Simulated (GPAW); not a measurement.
## Ballistic transport through a Ga chain with a Sn atom on top of one atom, from relaxation to T(E)

How well does a Ga chain with a Sn atom on top of one atom conduct once its atoms have relaxed, and how much do cheaper levels lose?

Method: GPAW LCAO, PAW setups; relaxation of the junction within the symmetry of its start, lead ends held, in the first sound run; inputs show where later runs differ, in GPAW 26.7.0.

Report form: the programs' logs are mostly left out.

## Step 1: The structure

The cell holds 14 atoms: 13 Ga and 1 Sn. Its edges and angles: a = 9.000 Å, b = 9.000 Å, c = 33.150 Å, α = 90.0°, β = 90.0°, γ = 90.0°. Regions: left lead, 6 atoms (6 Ga); channel, 2 atoms (1 Ga and 1 Sn); right lead, 6 atoms (6 Ga). Vacuum lies along a and b. The structure is stacked along c, and the current runs across the ab planes.

## Step 2: Relaxation

Transmission follows bond lengths closely, so the atoms between the held lead ends are relaxed first, within whatever symmetry the start has.

The input, run.py:

```python
import json
from ase import Atoms
from ase.constraints import FixAtoms
from ase.optimize import BFGS
from gpaw import GPAW, FermiDirac

device = Atoms(
    ['Ga', 'Ga', 'Ga', 'Ga', 'Ga', 'Ga', 'Ga', 'Sn', 'Ga', 'Ga', 'Ga', 'Ga', 'Ga', 'Ga'],
    positions=[
        [4.50000, 4.50000, 1.27500],
        [4.50000, 4.50000, 3.82500],
        [4.50000, 4.50000, 6.37500],
        [4.50000, 4.50000, 8.92500],
        [4.50000, 4.50000, 11.47500],
        [4.50000, 4.50000, 14.02500],
        [4.50000, 4.50000, 16.57500],
        [7.03650, 4.50000, 16.57500],
        [4.50000, 4.50000, 19.12500],
        [4.50000, 4.50000, 21.67500],
        [4.50000, 4.50000, 24.22500],
        [4.50000, 4.50000, 26.77500],
        [4.50000, 4.50000, 29.32500],
        [4.50000, 4.50000, 31.87500]],
    cell=[[9.0, 0.0, 0.0], [0.0, 9.0, 0.0], [0.0, 0.0, 33.15]],
    pbc=True)

device.set_constraint(FixAtoms([0, 1, 2, 3, 4, 9, 10, 11, 12, 13]))
device.calc = GPAW(mode='lcao', basis='dzp', xc='PBE', h=0.18,
                   kpts={'size': (1, 1, 3), 'gamma': True},
                   symmetry={'tolerance': 1e-3, 'extra_ids': [1, 1, 1, 1, 1, 0, 0, 0, 0, 1, 1, 1, 1, 1]},
                   occupations=FermiDirac(0.1), maxiter=250,
                   mixer=dict(beta=0.1, nmaxold=8, weight=100.0),
                   convergence=dict(density=0.0001), txt='relax.txt')
path = []
opt = BFGS(device, maxstep=0.15)
opt.attach(lambda: path.append((device.get_potential_energy(), device.positions.tolist(), device.get_forces().tolist())))
relaxed = bool(opt.run(fmax=0.05, steps=50))
json.dump(dict(relaxed=relaxed, path=path, positions=device.positions.tolist(), moments=device.get_magnetic_moments().tolist(),
               forces=device.get_forces(apply_constraint=False).tolist()), open('result.json', 'w'))
```

The run is started by

```bash
$ OMP_NUM_THREADS=1 OPENBLAS_NUM_THREADS=1 python run.py
```

Run time: 21 min. Hardware: 1 thread of Arm Neoverse V1, shared host; peak memory 1.6 GiB.

The steps of the relaxation (22 of 30):

```csv
step,energy less that of the first step (eV),largest force (eV/Å)
1,0.0000,0.9064
2,-0.0277,0.7664
4,-0.1215,0.3030
5,-0.1263,0.3721
7,-0.1870,0.7501
8,-0.3566,0.9262
9,-0.6215,1.0660
11,-1.0657,0.6737
12,-1.1055,0.4901
13,-1.1183,0.3183
15,-1.1373,0.1136
16,-1.1389,0.0778
18,-1.1407,0.0982
19,-1.1429,0.1117
20,-1.1461,0.1219
22,-1.1510,0.0859
23,-1.1519,0.0935
24,-1.1554,0.1457
26,-1.1817,0.1693
27,-1.1984,0.1553
29,-1.2145,0.0538
30,-1.2158,0.0136
```

The atoms that moved most (Å):

```csv
atom,dx,dy,dz,length
Ga7,-1.732,0.000,0.000,1.732
Sn8,-0.893,0.000,0.000,0.893
Ga9,-0.088,0.000,-0.411,0.420
Ga6,-0.088,0.000,0.411,0.420
```

The relaxation lowered the energy of the cell by 1.22 eV (energies extrapolated to zero smearing; the optimiser's log prints free energies). The largest force left on a free atom is 0.014 eV/Å.

## Step 3: Double-zeta polarised basis

The script solves lead and junction separately, takes H and S in the orbital basis, and joins semi-infinite leads through their self-energies; the dzp basis is the working standard.

This step: GPAW LCAO, PAW setups; Landauer transmission from Green's functions with principal layers (ASE), zero bias (GPAW 26.7.0).

The input, run.py:

```python
import json
import numpy as np
from ase import Atoms
from ase.transport.calculators import TransportCalculator
from gpaw import GPAW, FermiDirac
from gpaw.lcao.tools import get_lcao_hamiltonian
from scipy.linalg import eigh

# The junction with lead layers at both ends, along the third cell vector
device = Atoms(
    ['Ga', 'Ga', 'Ga', 'Ga', 'Ga', 'Ga', 'Ga', 'Sn', 'Ga', 'Ga', 'Ga', 'Ga', 'Ga', 'Ga'],
    positions=[
        [4.50000, 4.50000, 1.27500],
        [4.50000, 4.50000, 3.82500],
        [4.50000, 4.50000, 6.37500],
        [4.50000, 4.50000, 8.92500],
        [4.50000, 4.50000, 11.47500],
        [4.41160, 4.50000, 14.43609],
        [2.76833, 4.50000, 16.57500],
        [6.14312, 4.50000, 16.57500],
        [4.41160, 4.50000, 18.71391],
        [4.50000, 4.50000, 21.67500],
        [4.50000, 4.50000, 24.22500],
        [4.50000, 4.50000, 26.77500],
        [4.50000, 4.50000, 29.32500],
        [4.50000, 4.50000, 31.87500]],
    cell=[[9.0, 0.0, 0.0], [0.0, 9.0, 0.0], [0.0, 0.0, 33.15]],
    pbc=True)

# One principal layer of the lead: the first 3 atoms of the device
lead = Atoms(
    ['Ga', 'Ga', 'Ga'],
    positions=[
        [4.50000, 4.50000, 1.27500],
        [4.50000, 4.50000, 3.82500],
        [4.50000, 4.50000, 6.37500]],
    cell=[[9.0, 0.0, 0.0], [0.0, 9.0, 0.0], [0.0, 0.0, 7.65]],
    pbc=True)

settings = dict(mode='lcao', basis='dzp', xc='PBE', h=0.2,
                occupations=FermiDirac(0.1), maxiter=250,
                mixer=dict(beta=0.1, nmaxold=8, weight=100.0),
                convergence=dict(density=0.0001))
energies = np.arange(-2, 2 + 1e-9, 0.025)
eta = 0.0001
n1, n2 = 1, 1
# k and -k transmit alike, so half of the mesh across the current serves
mesh = [(i, j) for i in range(n1) for j in range(n2) if (i, j) <= (-i % n1, -j % n2)]
weights = np.array([1 if (i, j) == (-i % n1, -j % n2) else 2 for i, j in mesh]) / (n1 * n2)

# [... helper functions left out ...]
fermi_lead = ground_state(lead, (1, 1, 15), 'lead.txt')
fermi_device = ground_state(device, (1, 1, 3), 'device.txt')
# [... loop over the mesh left out, but for ...]
        # Shift the lead onto the potential of the device's first layer
        shift = ((H[:, 0, 0] - H0[:, 0, 0]) / S0[0, 0]).real.mean()
# [...]
kT = 8.617333e-5 * 300
bias = [0.1, 0.2, 0.5, 1.0, 1.5, 2.0]
# [... integrals and printing left out ...]
```

Wall time 50 s (1 thread); peak memory 1.1 GiB.

Numbers from this step:

```
conductance                                    : 1.304 G₀
largest coupling past the next principal layer : 6.03e-5 eV
largest misfit of the first principal layer    : 0.07401 eV
shift that aligns the lead                     : -0.008700 eV
basis functions of the junction                : 192
basis functions of a principal layer           : 39
transmission at the Fermi level (one spin)     : 1.316
```

One spin. Transmission, zone mean against energy, zero at the Fermi level:

```csv
energy (eV),"transmission, zone mean"
-2.000,0.468
-1.800,0.363
-1.600,0.252
-1.400,0.228
-1.200,0.148
-1.000,0.0688
-0.800,0.00743
-0.600,0.0281
-0.400,0.793
-0.200,0.967
0.000,1.32
0.200,1.22
0.400,1.17
0.600,1.17
0.800,1.20
1.000,1.28
1.200,1.41
1.400,1.62
1.600,1.89
1.750,2.01
1.800,1.98
2.000,2.11
```

Not self-consistent under bias; the bias window is split evenly. Table of current through one cell, from the zero-bias transmission by bias:

```csv
bias (V),"current through one cell, from the zero-bias transmission (μA)"
0.100,10.1
0.200,19.9
0.500,46.2
1.000,77.7
1.500,101
2.000,125
```

Transmission of the three most open eigenchannels against energy, zero at the Fermi level:

```csv
energy (eV),channel 1,channel 2,channel 3
-2.000,0.468,2.5e-12,0
-1.900,0.414,2.5e-12,0
-1.800,0.363,2.4e-12,0
-1.700,0.313,2.4e-12,0
-1.600,0.252,2.3e-12,0
-1.500,1.8e-6,2.2e-12,0
-1.400,0.228,2.1e-12,0
-1.300,0.190,2.1e-12,0
-1.200,0.148,2.0e-12,0
-1.100,0.108,1.9e-12,0
-1.000,0.0688,1.7e-12,0
-0.900,0.0336,1.4e-12,0
-0.800,0.00743,0,0
-0.700,0.00101,9.5e-12,0
-0.600,0.0281,3.0e-12,0
-0.500,0.0805,2.5e-12,0
-0.400,0.793,2.9e-11,2.2e-12
-0.300,0.600,4.2e-5,9.1e-10
-0.200,0.763,0.146,0.0586
-0.100,0.876,0.229,0.145
0.000,0.936,0.209,0.171
0.100,0.967,0.157,0.150
0.200,0.983,0.122,0.120
0.300,0.991,0.102,0.0993
0.400,0.995,0.0905,0.0891
0.500,0.996,0.0900,0.0823
0.600,0.996,0.0956,0.0794
0.700,0.996,0.107,0.0797
0.800,0.994,0.126,0.0825
0.900,0.992,0.154,0.0877
1.000,0.988,0.193,0.0951
1.100,0.982,0.246,0.105
1.200,0.974,0.318,0.117
1.300,0.963,0.410,0.133
1.400,0.951,0.522,0.152
1.500,0.935,0.647,0.175
1.600,0.918,0.765,0.203
1.700,0.898,0.850,0.238
1.800,0.877,0.818,0.282
1.900,0.857,0.596,0.337
2.000,0.866,0.839,0.407
```

Couplings past the next layer reach 6.0e-5 eV, small enough to drop; the matrix elements of the cell's first layer differ from the bulk lead's by up to 0.074 eV. That layer keeps its own values in the calculation, and only beyond it is the lead taken as perfect. The Fermi levels of lead and junction count from different zeros of potential, one for each periodic cell; with both set to zero, the small remaining shift is what aligns them. By hand: G = 1.304 × 77.48 μS = 101 μS, a resistance of 9.90 kΩ; at 0.1 V a linear junction would pass 10.1 μA, and the integral over the bias window gives 10.1 μA.

## Step 4: Single-zeta polarised basis

One radial function a shell plus polarisation makes the matrices smaller; the question is what that costs.

Changes to run.py since step 3:

```diff
@@ -39,3 +39,3 @@
 
-settings = dict(mode='lcao', basis='dzp', xc='PBE', h=0.2,
+settings = dict(mode='lcao', basis='szp(dzp)', xc='PBE', h=0.2,
                 occupations=FermiDirac(0.1), maxiter=250,
```

Wall time 44 s (1 thread); peak memory 1.1 GiB.

Numbers from this step:

* conductance: 1.264 G₀
* largest coupling past the next principal layer: 5.81e-5 eV
* largest misfit of the first principal layer: 0.07399 eV
* shift that aligns the lead: -0.01085 eV
* basis functions of the junction: 131
* basis functions of a principal layer: 27
* transmission at the Fermi level (one spin): 1.277
* open channels of the lead at the Fermi level (one spin): 3

One spin. Table of transmission, zone mean by energy, zero at the Fermi level:

energy (eV), transmission, zone mean and a bar:
```
   -2.000       0.43 ######
   -1.900       0.36 #####
   -1.800       0.26 ####
   -1.700       0.01 
   -1.600       0.00 
   -1.500       0.00 
   -1.400       0.17 ##
   -1.325       0.21 ###
   -1.300       0.21 ###
   -1.200       0.18 ###
   -1.100       0.14 ##
   -1.000       0.10 #
   -0.900       0.06 #
   -0.800       0.02 
   -0.700       0.00 
   -0.600       0.01 
   -0.500       0.04 #
   -0.400       0.85 ############
   -0.300       0.56 ########
   -0.200       0.88 #############
   -0.100       1.20 #################
    0.000       1.28 ##################
    0.100       1.24 ##################
    0.200       1.20 #################
    0.300       1.17 #################
    0.400       1.16 #################
    0.500       1.15 #################
    0.600       1.16 #################
    0.700       1.17 #################
    0.800       1.19 #################
    0.900       1.22 ##################
    1.000       1.27 ##################
    1.100       1.33 ###################
    1.200       1.41 ####################
    1.300       1.52 ######################
    1.400       1.65 ########################
    1.500       1.79 ##########################
    1.600       1.92 ############################
    1.700       2.03 #############################
    1.800       2.09 ##############################
    1.900       1.29 ##################
    2.000       2.08 ##############################
```

Crossings of the lead's bands, unfolded to its shortest repeat. Table of open channels, zone mean by energy, zero at the Fermi level:

```csv
energy (eV),"open channels, zone mean"
-2.000,1
-1.900,1
-1.800,1
-1.700,0
-1.600,0
-1.500,0
-1.400,1
-1.300,1
-1.200,1
-1.100,1
-1.000,1
-0.900,1
-0.800,1
-0.700,1
-0.600,1
-0.500,1
-0.400,1
-0.300,1
-0.200,3
-0.100,3
0.000,3
0.100,3
0.200,3
0.300,3
0.400,3
0.500,3
0.600,3
0.700,3
0.800,3
0.900,3
1.000,3
1.100,3
1.200,3
1.300,3
1.400,3
1.500,3
1.600,3
1.700,3
1.800,3
1.900,3
2.000,3
```

Not self-consistent under bias; the bias window is split evenly. The current through one cell, from the zero-bias transmission by bias:

```csv
bias (V),"current through one cell, from the zero-bias transmission (μA)"
0.100,9.76
0.200,19.3
0.500,44.4
1.000,75.0
1.500,97.9
2.000,122
```

Transmission of the three most open eigenchannels against energy, zero at the Fermi level:

```csv
energy (eV),channel 1,channel 2,channel 3
-2.000,0.429,0,0
-1.900,0.357,0,0
-1.800,0.259,0,0
-1.700,0.0131,0,0
-1.600,2.4e-8,0,0
-1.500,4.2e-8,0,0
-1.400,0.167,0,0
-1.300,0.208,0,0
-1.200,0.180,0,0
-1.100,0.141,0,0
-1.000,0.0997,0,0
-0.900,0.0581,0,0
-0.800,0.0220,0,0
-0.700,0.00115,0,0
-0.600,0.00974,0,0
-0.500,0.0439,0,0
-0.400,0.852,1.0e-11,0
-0.300,0.563,6.4e-9,2.1e-10
-0.200,0.723,0.121,0.0408
-0.100,0.849,0.222,0.130
0.000,0.917,0.203,0.158
0.100,0.953,0.149,0.138
0.200,0.972,0.113,0.112
0.300,0.983,0.0947,0.0936
0.400,0.988,0.0864,0.0840
0.500,0.990,0.0861,0.0778
0.600,0.991,0.0924,0.0758
0.700,0.990,0.105,0.0767
0.800,0.987,0.125,0.0802
0.900,0.983,0.155,0.0861
1.000,0.978,0.197,0.0945
1.100,0.970,0.255,0.106
1.200,0.960,0.334,0.119
1.300,0.948,0.435,0.137
1.400,0.933,0.557,0.158
1.500,0.916,0.689,0.183
1.600,0.898,0.812,0.215
1.700,0.901,0.878,0.254
1.800,0.924,0.858,0.303
1.900,0.840,0.365,0.0803
2.000,0.830,0.812,0.441
```

The conductance, 1.26 G₀, lies 3.0 % below that of the dzp run.

## Step 5: GPAW, sz: basis = "sz(dzp)"

The minimal basis is the cheapest rung: no second zeta and no polarisation.

Changes to run.py since step 4:

```diff
@@ -39,3 +39,3 @@
 
-settings = dict(mode='lcao', basis='szp(dzp)', xc='PBE', h=0.2,
+settings = dict(mode='lcao', basis='sz(dzp)', xc='PBE', h=0.2,
                 occupations=FermiDirac(0.1), maxiter=250,
```

Elapsed: 28 s, on 1 thread; peak memory 0.98 GiB.

This step gave:

```yaml
conductance: 1.248 G₀
largest_coupling_past_the_next_principal_layer: 5.75e-5 eV
largest_misfit_of_the_first_principal_layer: 0.06766 eV
shift_that_aligns_the_lead: -0.01470 eV
basis_functions_of_the_junction: 61
basis_functions_of_a_principal_layer: 12
transmission_at_the_fermi_level_one_spin: 1.262
```

One spin. Transmission, zone mean against energy, zero at the Fermi level:

energy (eV), transmission, zone mean and a bar:
```
   -2.000       0.47 #######
   -1.900       0.39 ######
   -1.800       0.24 ###
   -1.700       0.00 
   -1.600       0.00 
   -1.500       0.05 #
   -1.400       0.24 ####
   -1.375       0.24 ####
   -1.300       0.23 ###
   -1.200       0.20 ###
   -1.100       0.16 ##
   -1.000       0.12 ##
   -0.900       0.08 #
   -0.800       0.04 #
   -0.700       0.01 
   -0.600       0.00 
   -0.500       0.03 
   -0.400       0.83 ############
   -0.300       0.51 #######
   -0.200       0.83 ############
   -0.100       1.17 #################
    0.000       1.26 ##################
    0.100       1.23 ##################
    0.200       1.19 #################
    0.300       1.17 #################
    0.400       1.15 #################
    0.500       1.15 #################
    0.600       1.16 #################
    0.700       1.17 #################
    0.800       1.19 #################
    0.900       1.22 ##################
    1.000       1.26 ##################
    1.100       1.32 ###################
    1.200       1.40 ####################
    1.300       1.50 ######################
    1.400       1.62 ########################
    1.500       1.75 ##########################
    1.600       1.88 ###########################
    1.700       1.99 #############################
    1.800       2.05 ##############################
    1.825       2.06 ##############################
    1.900       1.84 ###########################
    2.000       2.00 #############################
```

The conductance, 1.25 G₀, lies 4.3 % below that of the dzp run.

## Step 6: RPBE in the dzp basis: xc = "RPBE"

Back in the dzp basis, the functional changes from PBE to RPBE, to set the spread between functionals beside that between bases.

Changes to run.py since step 5:

```diff
@@ -39,3 +39,3 @@
 
-settings = dict(mode='lcao', basis='sz(dzp)', xc='PBE', h=0.2,
+settings = dict(mode='lcao', basis='dzp', xc='RPBE', h=0.2,
                 occupations=FermiDirac(0.1), maxiter=250,
```

Elapsed: 52 s, on 1 thread; peak memory 1.1 GiB.

Numbers from this step:

* conductance: 1.291 G₀
* largest coupling past the next principal layer: 6.04e-5 eV
* largest misfit of the first principal layer: 0.07323 eV
* shift that aligns the lead: -0.006829 eV
* basis functions of the junction: 192
* basis functions of a principal layer: 39
* transmission at the Fermi level (one spin): 1.302

One spin. Table of transmission, zone mean by energy, zero at the Fermi level:

```csv
energy (eV),"transmission, zone mean"
-2.000,0.494
-1.900,0.440
-1.800,0.391
-1.700,0.345
-1.600,0.304
-1.500,0.267
-1.400,0.218
-1.300,0.183
-1.200,0.145
-1.100,0.107
-1.000,0.0692
-0.900,0.0345
-0.800,0.00823
-0.700,6.2e-4
-0.600,0.0247
-0.500,0.0702
-0.400,0.688
-0.300,0.583
-0.200,0.961
-0.100,1.24
0.000,1.30
0.100,1.26
0.200,1.22
0.300,1.19
0.400,1.17
0.500,1.17
0.600,1.17
0.700,1.18
0.800,1.20
0.900,1.23
1.000,1.27
1.100,1.33
1.200,1.41
1.300,1.51
1.400,1.62
1.500,1.76
1.600,1.89
1.700,1.99
1.775,2.02
1.800,1.99
1.900,1.70
2.000,2.11
```

The conductance, 1.29 G₀, lies 1.0 % below that of the dzp run.

## Step 7: The structure as built: geometry = "as built"

The dzp basis with PBE on the structure as first built shows what the relaxation was worth.

Changes to run.py since step 6:

```diff
@@ -17,6 +17,6 @@
         [4.50000, 4.50000, 11.47500],
-        [4.41160, 4.50000, 14.43609],
-        [2.76833, 4.50000, 16.57500],
-        [6.14312, 4.50000, 16.57500],
-        [4.41160, 4.50000, 18.71391],
+        [4.50000, 4.50000, 14.02500],
+        [4.50000, 4.50000, 16.57500],
+        [7.03650, 4.50000, 16.57500],
+        [4.50000, 4.50000, 19.12500],
         [4.50000, 4.50000, 21.67500],
@@ -39,3 +39,3 @@
 
-settings = dict(mode='lcao', basis='dzp', xc='RPBE', h=0.2,
+settings = dict(mode='lcao', basis='dzp', xc='PBE', h=0.2,
                 occupations=FermiDirac(0.1), maxiter=250,
```

Run time: 54 s. Hardware: 1 thread; peak memory 1.1 GiB.

This step gave:

```
conductance                                    : 2.292 G₀
largest coupling past the next principal layer : 6.03e-5 eV
largest misfit of the first principal layer    : 0.02297 eV
shift that aligns the lead                     : -0.01179 eV
transmission at the Fermi level (one spin)     : 2.302
```

One spin. Transmission, zone mean against energy, zero at the Fermi level:

```csv
energy (eV),"transmission, zone mean"
-2.000,0.996
-1.900,0.997
-1.800,0.997
-1.700,0.998
-1.600,0.998
-1.500,2.5e-5
-1.400,0.994
-1.300,0.997
-1.200,0.998
-1.100,0.998
-1.000,0.998
-0.900,0.999
-0.800,0.999
-0.700,0.999
-0.600,0.999
-0.500,0.992
-0.400,0.882
-0.300,0.350
-0.200,1.99
-0.100,2.27
-0.025,2.31
0.000,2.30
0.100,2.24
0.200,2.16
0.300,2.08
0.400,2.00
0.500,1.93
0.600,1.86
0.700,1.80
0.800,1.75
0.900,1.69
1.000,1.64
1.100,1.58
1.200,1.51
1.300,1.44
1.400,1.36
1.500,1.30
1.600,1.26
1.700,1.26
1.800,1.32
1.900,1.42
2.000,1.54
```

The conductance, 2.29 G₀, lies 76 % above that of the dzp run.

## Step 8: All levels side by side

Times are for 1 thread of Arm Neoverse V1, shared host. The runs compared:

```csv
no.,run,conductance (G₀),time,memory (GiB)
1,dzp,1.304,50 s,1.1
2,szp,1.264,44 s,1.1
3,sz,1.248,28 s,0.98
4,dzp RPBE,1.291,52 s,1.1
5,asbuilt,2.292,54 s,1.1
```

(Continued in part 2 of 2.)

[Logs are printed without paths, hosts, clocks, repeated set-up lines and the standing remarks that a program may print on its own settings, such as how far it seeks lower states.]

[Hosts, paths, dates, database ids (printed as entryN), source tags and the programs' standing remarks are cut or masked in the printed files.]
